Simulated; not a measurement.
# C on Cu(100): change of the work function, part 2 of 5

Aim: the work function of Cu(100) at several coverages of C (top site), and the dipole that each adsorbate carries.

Plane-wave DFT, PBE, built-in PAW.

So far, work function, upper face (eV): step 2 (the clean slab) 4.57.

In doubt: Bader basins on short bonds can need a finer grid, which would bear on Bader charges.

## Step 3: The covered slab, k-mesh 4×4×1, coverage 0.111 ML

System of this step: Cu36C (C/Cu(100)). The cell holds 37 atoms: 36 Cu and 1 C. Its edges and angles: a = 7.658 Å, b = 7.658 Å, c = 25.498 Å, α = 90.0°, β = 90.0°, γ = 90.0°. Vacuum lies along c.

The clean slab as it ended is repeated in the plane and the adsorbate is set on one face; the cell's size fixes the coverage, and the k-mesh shrinks with it to keep the sampling density about even. Adsorbate and upper layers relax, since the dipole depends on the height.

Contents of input.yaml:

```yaml
crystal:
  lattice:
    - [7.6579664403, 0.0, 0.0]
    - [0.0, 7.6579664403, 0.0]
    - [0.0, 0.0, 25.4979694474]
  atoms:
    - { symbol: Cu, position: [0.1666666667, 0.1666666667, 0.3529692832] }
    - { symbol: Cu, position: [0.0, 0.0, 0.423759234] }
    - { symbol: Cu, position: [0.1666666667, 0.1666666667, 0.4957779069] }
    - { symbol: Cu, position: [0.0, 0.0, 0.5654555935] }
    - { symbol: Cu, position: [0.1666666667, 0.5, 0.3529692832] }
    - { symbol: Cu, position: [0.0, 0.3333333333, 0.423759234] }
    - { symbol: Cu, position: [0.1666666667, 0.5, 0.4957779069] }
    - { symbol: Cu, position: [0.0, 0.3333333333, 0.5654555935] }
    - { symbol: Cu, position: [0.1666666667, 0.8333333333, 0.3529692832] }
    - { symbol: Cu, position: [0.0, 0.6666666667, 0.423759234] }
    - { symbol: Cu, position: [0.1666666667, 0.8333333333, 0.4957779069] }
    - { symbol: Cu, position: [0.0, 0.6666666667, 0.5654555935] }
    - { symbol: Cu, position: [0.5, 0.1666666667, 0.3529692832] }
    - { symbol: Cu, position: [0.3333333333, 0.0, 0.423759234] }
    - { symbol: Cu, position: [0.5, 0.1666666667, 0.4957779069] }
    - { symbol: Cu, position: [0.3333333333, 0.0, 0.5654555935] }
    - { symbol: Cu, position: [0.5, 0.5, 0.3529692832] }
    - { symbol: Cu, position: [0.3333333333, 0.3333333333, 0.423759234] }
    - { symbol: Cu, position: [0.5, 0.5, 0.4957779069] }
    - { symbol: Cu, position: [0.3333333333, 0.3333333333, 0.5654555935] }
    - { symbol: Cu, position: [0.5, 0.8333333333, 0.3529692832] }
    - { symbol: Cu, position: [0.3333333333, 0.6666666667, 0.423759234] }
    - { symbol: Cu, position: [0.5, 0.8333333333, 0.4957779069] }
    - { symbol: Cu, position: [0.3333333333, 0.6666666667, 0.5654555935] }
    - { symbol: Cu, position: [0.8333333333, 0.1666666667, 0.3529692832] }
    - { symbol: Cu, position: [0.6666666667, 0.0, 0.423759234] }
    - { symbol: Cu, position: [0.8333333333, 0.1666666667, 0.4957779069] }
    - { symbol: Cu, position: [0.6666666667, 0.0, 0.5654555935] }
    - { symbol: Cu, position: [0.8333333333, 0.5, 0.3529692832] }
    - { symbol: Cu, position: [0.6666666667, 0.3333333333, 0.423759234] }
    - { symbol: Cu, position: [0.8333333333, 0.5, 0.4957779069] }
    - { symbol: Cu, position: [0.6666666667, 0.3333333333, 0.5654555935] }
    - { symbol: Cu, position: [0.8333333333, 0.8333333333, 0.3529692832] }
    - { symbol: Cu, position: [0.6666666667, 0.6666666667, 0.423759234] }
    - { symbol: Cu, position: [0.8333333333, 0.8333333333, 0.4957779069] }
    - { symbol: Cu, position: [0.6666666667, 0.6666666667, 0.5654555935] }
    - { symbol: C, position: [0.0, 0.0, 0.6470307168] }
kpoints:
  mp_grid: { grid: [4, 4, 1] }
hamiltonian:
  xc: pbe
scf:
  occupations: { method: fermi_dirac, width: 0.1 }
  convergence: { dr2_threshold: 1.0e-08 }
efield:
  axis: 3
  dipole_correction: true
  ramp_position: 0.97
  ramp_width: 0.06
relax:
  f_tol: 0.02
  max_steps: 60
  constraints:
    - { sites: [0, 1, 4, 5, 8, 9, 12, 13, 16, 17, 20, 21, 24, 25, 28, 29, 32, 33] }
output:
  bader: true
  write_potential: true
  write_density: true
  volumetric_format: npy
```

The run is started by

```console
$ dft run input.yaml --threads 4 --pin off --max-ram 12288MiB --backend cpu --events-out ev --progress --plain --runs-dir out
```

Numbers of over 12 decimals in the logs are rounded to 6 here.

Output:

```text
[...]
Crystal: 37 atoms, lattice volume = 1495.314 Å³
Basis set: ecut = 420 eV, 29217 PW (Γ), exchange–correlation on 108×108×360 points (8 copies of the dense FFT grid, shifted against one another)
Bands: 413, of which v1, the nominal top of the filled ones, is band 344 counted from 1 (343 counted from 0)
Symmetry: 8 space group operations
[...]
k-points: 6 of 16
[...]
SCF iter   1: F=—  HF=-238740.763979 eV  |F-HF|=—  |Δ(HF+E_count)|=         —  Δρ=2.58e-3  dr2=2.82e-1  ethr=1.77e-3  p=-0.269 e·Å  D=-3.26e-2 V/Å  ΔV_dip=0.83 eV  dr2_dipole=9.45e-2  V_vac-E_F(+/−)=5.28/4.45 eV  ⟨swp⟩=8.7  Hψ=11347  notcnv=0  defer=215
[...]
SCF iter  13: F=-238740.756714 eV  HF=-238740.756714 eV  |F-HF|=3.51e-8  |Δ(HF+E_count)|=   4.93e-8  Δρ=5.78e-7  dr2=4.92e-9  ethr=1.45e-12  p=-0.221 e·Å  D=-2.67e-2 V/Å  ΔV_dip=0.68 eV  dr2_dipole=2.26e-10  V_vac-E_F(+/−)=5.24/4.56 eV  ⟨swp⟩=7.3  Hψ=15992  notcnv=0
SCF 1 converged in 13 iterations: F = -238740.756714 eV  dr2 = 4.92e-9
[...]
relax step   1: F+E_penalty+E_count = -238740.75671419 eV  Δ(F+E_penalty+E_count) = +0.000e0 eV  max|allowed force component| = 3.070e0 eV/Å  Δτ_max = 0.0000 Å  (13 SCF iters, accepted)
[...]
SCF iter  14: F=-238741.293971 eV  HF=-238741.293971 eV  |F-HF|=1.27e-7  |Δ(HF+E_count)|=   1.14e-7  Δρ=5.71e-7  dr2=3.28e-9  ethr=1.45e-12  p=-0.212 e·Å  D=-2.57e-2 V/Å  ΔV_dip=0.66 eV  dr2_dipole=4.37e-11  V_vac-E_F(+/−)=5.22/4.56 eV  ⟨swp⟩=7.3  Hψ=16895  notcnv=0
SCF 2 converged in 14 iterations: F = -238741.293971 eV  dr2 = 3.28e-9
[...]
relax step   2: F+E_penalty+E_count = -238741.29397093 eV  Δ(F+E_penalty+E_count) = -5.373e-1 eV  max|allowed force component| = 2.323e0 eV/Å  Δτ_max = 0.1976 Å  (14 SCF iters, accepted)
SCF iter   1: F=—  HF=-238741.606523 eV  |F-HF|=—  |Δ(HF+E_count)|=         —  Δρ=8.10e-3  dr2=1.26e0  ethr=1.92e-3  p=-0.212 e·Å  D=-2.57e-2 V/Å  ΔV_dip=0.66 eV  dr2_dipole=6.21e-2  V_vac-E_F(+/−)=5.24/4.58 eV  ⟨swp⟩=5.0  Hψ=5119  notcnv=0  defer=251
[...]
SCF iter  14: F=-238741.488776 eV  HF=-238741.488776 eV  |F-HF|=9.59e-8  |Δ(HF+E_count)|=   4.75e-8  Δρ=4.91e-7  dr2=3.34e-9  ethr=1.45e-12  p=-0.188 e·Å  D=-2.28e-2 V/Å  ΔV_dip=0.58 eV  dr2_dipole=1.40e-13  V_vac-E_F(+/−)=5.14/4.56 eV  ⟨swp⟩=9.2  Hψ=16833  notcnv=0
SCF 3 converged in 14 iterations: F = -238741.488776 eV  dr2 = 3.34e-9
[...]
relax step   3: F+E_penalty+E_count = -238741.48877578 eV  Δ(F+E_penalty+E_count) = -1.948e-1 eV  max|allowed force component| = 1.813e0 eV/Å  Δτ_max = 0.1947 Å  (14 SCF iters, accepted)
[...]
relax step   4: F+E_penalty+E_count = -238741.55729393 eV  Δ(F+E_penalty+E_count) = -6.852e-2 eV  max|allowed force component| = 1.850e-1 eV/Å  Δτ_max = 0.0722 Å  (13 SCF iters, accepted)
[...]
relax step   5: F+E_penalty+E_count = -238741.58746541 eV  Δ(F+E_penalty+E_count) = -3.017e-2 eV  max|allowed force component| = 5.927e-2 eV/Å  Δτ_max = 0.1116 Å  (12 SCF iters, accepted)
SCF iter   1: F=—  HF=-238741.592924 eV  |F-HF|=—  |Δ(HF+E_count)|=         —  Δρ=1.04e-3  dr2=1.34e-2  ethr=1.69e-5  p=-0.182 e·Å  D=-2.20e-2 V/Å  ΔV_dip=0.56 eV  dr2_dipole=6.40e-4  V_vac-E_F(+/−)=5.12/4.56 eV  ⟨swp⟩=4.3  Hψ=5627  notcnv=0  defer=253
[...]
SCF iter  11: F=-238741.590036 eV  HF=-238741.590036 eV  |F-HF|=9.35e-8  |Δ(HF+E_count)|=   1.62e-8  Δρ=5.10e-7  dr2=4.05e-9  ethr=1.45e-12  p=-0.180 e·Å  D=-2.18e-2 V/Å  ΔV_dip=0.56 eV  dr2_dipole=1.62e-12  V_vac-E_F(+/−)=5.11/4.55 eV  ⟨swp⟩=9.0  Hψ=15163  notcnv=0
SCF 6 converged in 11 iterations: F = -238741.590036 eV  dr2 = 4.05e-9
relax step   6: F+E_penalty+E_count = -238741.59003644 eV  Δ(F+E_penalty+E_count) = -2.571e-3 eV  max|allowed force component| = 1.514e-2 eV/Å  Δτ_max = 0.0208 Å  (11 SCF iters, accepted)
NSCF: frozen V_eff on 6 k-points
the search or the solves at the SCF's close seem to have found levels that the self-consistency loop had missed (the run counts 1). By its estimate they hold under 1e-12 electrons; where the run keeps them, the occupations were computed again with them
WARN: The input density's exchange-correlation potential varies sharply where the density is thin. Do not read a vacuum level from v_tot or v_xc, or from such a field of the output density. On a cell that repeats whose density bears no net charge and no dipole along the vacuum's axis use v_es (v_loc + v_h of the components); under efield.dipole_correction with no amplitude use v_es + v_field, which holds any external [...]
SCF converged after 11 iterations
Free energy (F): -238741.590036 eV
[...]
Internal energy: -238741.111842 eV  (E = F + TS)
E sigma→0 (E₀):  -238741.350939 eV
Entropy (-TS):   -0.478195 eV (-12.924 meV/atom)
Fermi energy:    1.414115 eV
Dipole field:    D = -0.021792 V/Å  (p = -0.180079 e·Å, saw-weighted, corrected)
Work function:   Φ+ = 5.1099 eV   Φ− = 4.5543 eV
[...]
--- Forces (eV/Å), atoms counted from 1 ---
  atom   1  Cu     0.00412077     0.00412077     0.10846142
  atom   2  Cu     0.00000000     0.00000000    -0.05718505
  atom   3  Cu     0.00127369     0.00127369     0.00752943
  atom   4  Cu    -0.00000000     0.00000000    -0.00229348
  atom   5  Cu     0.00014317     0.00000000     0.10933046
  atom   6  Cu     0.00000000     0.09878428    -0.14567752
  atom   7  Cu     0.00365030     0.00000000     0.00157445
  atom   8  Cu     0.00000000    -0.01035616    -0.00283006
  atom   9  Cu     0.00412077    -0.00412077     0.10846142
  atom  10  Cu     0.00000000    -0.09878428    -0.14567752
  atom  11  Cu     0.00127369    -0.00127369     0.00752943
  atom  12  Cu     0.00000000     0.01035616    -0.00283006
  atom  13  Cu     0.00000000     0.00014317     0.10933046
  atom  14  Cu     0.09878428     0.00000000    -0.14567752
  atom  15  Cu     0.00000000     0.00365030     0.00157445
  atom  16  Cu    -0.01035616     0.00000000    -0.00283006
  atom  17  Cu     0.00000000     0.00000000     0.09987179
  atom  18  Cu     0.04432657     0.04432657    -0.08583894
  atom  19  Cu     0.00000000     0.00000000     0.00358482
  atom  20  Cu    -0.00355546    -0.00355546     0.00023277
  atom  21  Cu     0.00000000    -0.00014317     0.10933046
  atom  22  Cu     0.04432657    -0.04432657    -0.08583894
  atom  23  Cu     0.00000000    -0.00365030     0.00157445
  atom  24  Cu    -0.00355546     0.00355546     0.00023277
  atom  25  Cu    -0.00412077     0.00412077     0.10846142
  atom  26  Cu    -0.09878428     0.00000000    -0.14567752
  atom  27  Cu    -0.00127369     0.00127369     0.00752943
  atom  28  Cu     0.01035616     0.00000000    -0.00283006
  atom  29  Cu    -0.00014317     0.00000000     0.10933046
  atom  30  Cu    -0.04432657     0.04432657    -0.08583894
  atom  31  Cu    -0.00365030     0.00000000     0.00157445
  atom  32  Cu     0.00355546    -0.00355546     0.00023277
  atom  33  Cu    -0.00412077    -0.00412077     0.10846142
  atom  34  Cu    -0.04432657    -0.04432657    -0.08583894
  atom  35  Cu    -0.00127369    -0.00127369     0.00752943
  atom  36  Cu     0.00355546     0.00355546     0.00023277
  atom  37  C     -0.00000000     0.00000000    -0.01514012
  max |Σ_I F_I| component: 3.40e-5 eV/Å
--- Band table (eV; the first three rows and the last of 6) ---
  k-point 0: bands = [... 340 lower, 0.7714, 0.7804, 0.7804, 0.9914, 1.1027, 1.4651, 1.4750, 1.4750, ... 65 higher]
  k-point 1: bands = [... 340 lower, 0.7628, 0.9783, 1.0429, 1.1989, 1.2498, 1.3203, 1.4611, 1.9577, ... 65 higher]
  k-point 2: bands = [... 340 lower, 1.0427, 1.1512, 1.3719, 1.3872, 1.3935, 1.7261, 1.8234, 1.8619, ... 65 higher]
  k-point 5: bands = [... 340 lower, 1.6499, 1.6766, 1.6832, 1.6832, 1.6965, 1.8084, 1.8084, 2.0091, ... 65 higher]
--- Relaxed structure (6 steps of the walk, 6 accepted, 0 SCFs on fresh bases) ---
  F+E_penalty+E_count = -238741.59003644 eV   max|allowed force component| = 1.514e-2 eV/Å
  atoms:
    - { symbol: Cu, position: [0.166667, 0.166667, 0.352969] }
    - { symbol: Cu, position: [0.0, 0.0, 0.423759234] }
    - { symbol: Cu, position: [0.169264, 0.169264, 0.494077] }
    - { symbol: Cu, position: [0, 0.0, 0.558348] }
    - { symbol: Cu, position: [0.166667, 0.500000, 0.352969] }
    - { symbol: Cu, position: [0.0, 0.333333, 0.423759234] }
    - { symbol: Cu, position: [0.164178, 0.500000, 0.497115] }
    - { symbol: Cu, position: [0, 0.327331, 0.568024] }
    - { symbol: Cu, position: [0.166667, 0.833333, 0.352969] }
    - { symbol: Cu, position: [0.0, 0.666667, 0.423759234] }
    - { symbol: Cu, position: [0.169264, 0.830736, 0.494077] }
    - { symbol: Cu, position: [0, 0.672669, 0.568024] }
    - { symbol: Cu, position: [0.500000, 0.166667, 0.352969] }
    - { symbol: Cu, position: [0.333333, 0.0, 0.423759234] }
    - { symbol: Cu, position: [0.500000, 0.164178, 0.497115] }
    - { symbol: Cu, position: [0.327331, 0.0, 0.568024] }
    - { symbol: Cu, position: [0.500000, 0.500000, 0.352969] }
    - { symbol: Cu, position: [0.333333, 0.333333, 0.423759234] }
    - { symbol: Cu, position: [0.500000, 0.500000, 0.495763] }
    - { symbol: Cu, position: [0.334137, 0.334137, 0.565453] }
    - { symbol: Cu, position: [0.500000, 0.833333, 0.352969] }
    - { symbol: Cu, position: [0.333333, 0.666667, 0.423759234] }
    - { symbol: Cu, position: [0.500000, 0.835822, 0.497115] }
    - { symbol: Cu, position: [0.334137, 0.665863, 0.565453] }
    - { symbol: Cu, position: [0.833333, 0.166667, 0.352969] }
    - { symbol: Cu, position: [0.666667, 0.0, 0.423759234] }
    - { symbol: Cu, position: [0.830736, 0.169264, 0.494077] }
    - { symbol: Cu, position: [0.672669, 0, 0.568024] }
    - { symbol: Cu, position: [0.833333, 0.500000, 0.352969] }
    - { symbol: Cu, position: [0.666667, 0.333333, 0.423759234] }
    - { symbol: Cu, position: [0.835822, 0.500000, 0.497115] }
    - { symbol: Cu, position: [0.665863, 0.334137, 0.565453] }
    - { symbol: Cu, position: [0.833333, 0.833333, 0.352969] }
    - { symbol: Cu, position: [0.666667, 0.666667, 0.423759234] }
    - { symbol: Cu, position: [0.830736, 0.830736, 0.494077] }
    - { symbol: Cu, position: [0.665863, 0.665863, 0.565453] }
    - { symbol: C, position: [0, 0.0, 0.626252] }
--- Bader charges: 37 sites ---
  site symbol  charge [e]  shift [e]
     0     Cu     -0.0190     0.0002
     1     Cu      0.0323     0.0002
     2     Cu      0.0088     0.0002
     3     Cu      0.0110     0.0067
     4     Cu     -0.0225     0.0002
     5     Cu      0.0196     0.0002
     6     Cu      0.0157     0.0001
     7     Cu      0.0673     0.0001
     8     Cu     -0.0190     0.0002
     9     Cu      0.0195     0.0002
    10     Cu      0.0088     0.0002
    11     Cu      0.0673     0.0001
    12     Cu     -0.0225     0.0002
    13     Cu      0.0196     0.0002
    14     Cu      0.0157     0.0001
    15     Cu      0.0673     0.0001
    16     Cu     -0.0217     0.0002
    17     Cu      0.0218     0.0002
    18     Cu      0.0281     0.0002
    19     Cu     -0.0067     0.0002
    20     Cu     -0.0225     0.0002
    21     Cu      0.0218     0.0002
    22     Cu      0.0157     0.0001
    23     Cu     -0.0067     0.0002
    24     Cu     -0.0190     0.0002
    25     Cu      0.0196     0.0002
    26     Cu      0.0088     0.0002
    27     Cu      0.0673     0.0001
    28     Cu     -0.0225     0.0002
    29     Cu      0.0218     0.0002
    30     Cu      0.0157     0.0001
    31     Cu     -0.0067     0.0002
    32     Cu     -0.0190     0.0002
    33     Cu      0.0218     0.0002
    34     Cu      0.0088     0.0002
    35     Cu     -0.0067     0.0002
    36      C     -0.3896     0.0056
  estimated error of the sums over rays = 4.7e-4 e
```

The job ended after 24 min (4 threads of Arm Neoverse V1, shared host; peak memory 9 GiB; 1.6 h of CPU time).

Step by step:

| step | energy less that of the first step (eV) | largest force component (eV/Å) |
| --- | --- | --- |
| 1 | 0.0000 | 3.0700 |
| 2 | -0.5373 | 2.3226 |
| 3 | -0.7321 | 1.8131 |
| 4 | -0.8006 | 0.1850 |
| 5 | -0.8308 | 0.0593 |
| 6 | -0.8333 | 0.0151 |

The run keeps the 8 symmetry operations that it works with, so distortions that break them were not tested.

The atoms that moved most (Å):

| atom | dx | dy | dz | length |
| --- | --- | --- | --- | --- |
| C37 | 0.000 | 0.000 | -0.530 | 0.530 |
| Cu4 | 0.000 | 0.000 | -0.181 | 0.181 |
| Cu16 | -0.046 | 0.000 | 0.065 | 0.080 |
| Cu8 | 0.000 | -0.046 | 0.065 | 0.080 |
| Cu28 | 0.046 | 0.000 | 0.065 | 0.080 |
| Cu12 | 0.000 | 0.046 | 0.065 | 0.080 |
| Cu35 | -0.020 | -0.020 | -0.043 | 0.052 |
| Cu11 | 0.020 | -0.020 | -0.043 | 0.052 |

The relaxed structure:

```xyz
37
Lattice="7.6580 0.0000 0.0000 0.0000 7.6580 0.0000 0.0000 0.0000 25.4980" Properties=species:S:1:pos:R:3
Cu    1.2763    1.2763    9.0000
Cu    0.0000    0.0000   10.8050
Cu    1.2962    1.2962   12.5980
Cu    0.0000    0.0000   14.2367
Cu    1.2763    3.8290    9.0000
Cu    0.0000    2.5527   10.8050
Cu    1.2573    3.8290   12.6754
Cu    0.0000    2.5067   14.4835
Cu    1.2763    6.3816    9.0000
Cu    0.0000    5.1053   10.8050
Cu    1.2962    6.3617   12.5980
Cu    0.0000    5.1513   14.4835
Cu    3.8290    1.2763    9.0000
Cu    2.5527    0.0000   10.8050
Cu    3.8290    1.2573   12.6754
Cu    2.5067    0.0000   14.4835
Cu    3.8290    3.8290    9.0000
Cu    2.5527    2.5527   10.8050
Cu    3.8290    3.8290   12.6410
Cu    2.5588    2.5588   14.4179
Cu    3.8290    6.3816    9.0000
Cu    2.5527    5.1053   10.8050
Cu    3.8290    6.4007   12.6754
Cu    2.5588    5.0992   14.4179
Cu    6.3816    1.2763    9.0000
Cu    5.1053    0.0000   10.8050
Cu    6.3617    1.2962   12.5980
Cu    5.1513    0.0000   14.4835
Cu    6.3816    3.8290    9.0000
Cu    5.1053    2.5527   10.8050
Cu    6.4007    3.8290   12.6754
Cu    5.0992    2.5588   14.4179
Cu    6.3816    6.3816    9.0000
Cu    5.1053    5.1053   10.8050
Cu    6.3617    6.3617   12.5980
Cu    5.0992    5.0992   14.4179
C     0.0000    0.0000   15.9682
```

Numbers from this step:

```yaml
energy_at_zero_smearing: -238741.3509 eV
work_function_upper_face: 5.110 eV
work_function_lower_face: 4.554 eV
dipole_along_the_normal: -0.1801 e·Å
step_between_the_vacuum_levels: 0.5556 eV
```

Running mean over 1.805 Å of the planar mean; the ramp of the sawtooth is left out. Table of electron's electrostatic potential energy less the Fermi level by z:

| z (Å) | electron's electrostatic potential energy less the Fermi level (eV) |
| --- | --- |
| 3.0 | 4.55 |
| 3.5 | 4.55 |
| 4.0 | 4.55 |
| 4.5 | 4.55 |
| 5.0 | 4.55 |
| 5.5 | 4.54 |
| 6.0 | 4.52 |
| 6.5 | 4.42 |
| 7.0 | 4.07 |
| 7.5 | 2.70 |
| 8.0 | -1.45 |
| 8.5 | -6.21 |
| 9.0 | -8.30 |
| 9.5 | -8.63 |
| 10.0 | -8.72 |
| 10.5 | -8.78 |
| 11.0 | -8.74 |
| 11.5 | -8.57 |
| 12.0 | -8.57 |
| 12.5 | -8.76 |
| 13.0 | -8.89 |
| 13.5 | -8.89 |
| 14.0 | -8.72 |
| 14.5 | -8.21 |
| 15.0 | -5.89 |
| 15.5 | -1.31 |
| 16.0 | 2.45 |
| 16.5 | 3.80 |
| 17.0 | 4.57 |
| 17.5 | 4.97 |
| 18.0 | 5.08 |
| 18.5 | 5.10 |
| 19.0 | 5.11 |
| 19.5 | 5.11 |
| 20.0 | 5.11 |
| 20.5 | 5.11 |
| 21.0 | 5.11 |
| 21.5 | 5.11 |
| 22.0 | 5.11 |
| 22.5 | 5.11 |

The relaxation took 6 steps and lowered the energy by 0.83 eV; the largest force on the free atoms ends at 0.015 eV/Å.

The covered face has 5.11 eV, +0.54 eV against the clean one; the bare back face has moved by -0.03 eV, a measure of how thin the slab is.

(Part 2 of 5 ends here.)

[Logs are printed without paths, hosts, clocks, repeated set-up lines and the standing remarks that a program may print on its own settings, such as how far it seeks lower states.]

[Hosts, paths, dates, database ids (printed as entryN), source tags and the programs' standing remarks are cut or masked in the printed files.]

[Maps of the electrostatic potential energy from the program leave out the sawtooth potential of an applied field or a dipole correction, so their vacuum need not be flat; planar profiles and work functions include it.]
